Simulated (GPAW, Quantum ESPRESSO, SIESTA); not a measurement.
# zincblende InAs: pressure against volume, fitted and tested on a withheld row

System: zincblende InAs, 1 In and 1 As in the cell, space group F-43m.

Method: Kohn-Sham DFT, PBE, GBRV 1.5 ultrasoft pseudopotentials, plane waves (Quantum ESPRESSO 7.5). Settings shared by all rows: setting pp gbrv-pbe-1.5, setting xc PBE, setting ecut 45, setting ecutrho 270, setting stress on, setting alpha 0.7, setting mix plain, setting width 0.01, setting sym 1, setting ε 1.00e-8, setting k (6, 6, 6), 6×6×6 k-mesh.

Each row is one run; the cell is scaled evenly and the fractional positions agree within 0.0002.

Results; the value marked ? is withheld (times on 2 MPI ranks of Arm Neoverse V2, shared host):

```tsv
volume (Å³/atom)	pressure (GPa)	time
27.275	4.531	6.5 s
27.868	3.075	6.6 s
28.461	1.781	6.7 s
29.054	0.624	6.7 s
29.647	-0.402	6.8 s
30.24	?	6.8 s
30.833	-2.130	6.9 s
31.426	-2.845	7.5 s
32.019	-3.490	7.6 s
```

Fit the rows given and predict the pressure at volume = 30.24 Å³/atom.

**Law.** The bulk modulus is B = −dP/d ln V, and it changes with volume, so the pressure is fitted as a parabola in u = ln(V/29.647). In symbols, P = c0 + c1 u + c2 u², with pressure in GPa.

**Fit.** Least squares on 8 rows gives c0 = -0.40771, c1 = -49.0334 and c2 = 119.942.

```tsv
volume (Å³/atom)	u	computed	fit	computed − fit
27.275	-0.08339	4.531	4.5153	0.0157
27.868	-0.061882	3.075	3.0859	-0.0109
28.461	-0.040826	1.781	1.7941	-0.0131
29.054	-0.020205	0.624	0.6320	-0.0080
29.647	0	-0.402	-0.4077	0.0057
30.833	0.039225	-2.130	-2.1465	0.0165
31.426	0.058275	-2.845	-2.8578	0.0128
32.019	0.076969	-3.490	-3.4712	-0.0188
```

At V = 29.647, where u = 0, the slope gives B = −dP/d ln V = 49 GPa. The fit crosses zero pressure at u = -0.00815, V = 29.41 Å³/atom.

**Prediction.** At volume = 30.24 Å³/atom, u = 0.019805, so the law predicts -1.3318 GPa. The computed value is -1.318 GPa, 0.0138 above the prediction (1.0 % of it). The row lies between fitted rows, so this is an interpolation. The miss is about equal to the rms residual of the fit, 0.0133.

[Logs are printed without paths, hosts, clocks, repeated set-up lines and the standing remarks that a program may print on its own settings, such as how far it seeks lower states.]

[Hosts, paths, dates, database ids (printed as entryN), source tags and the programs' standing remarks are cut or masked in the printed files.]
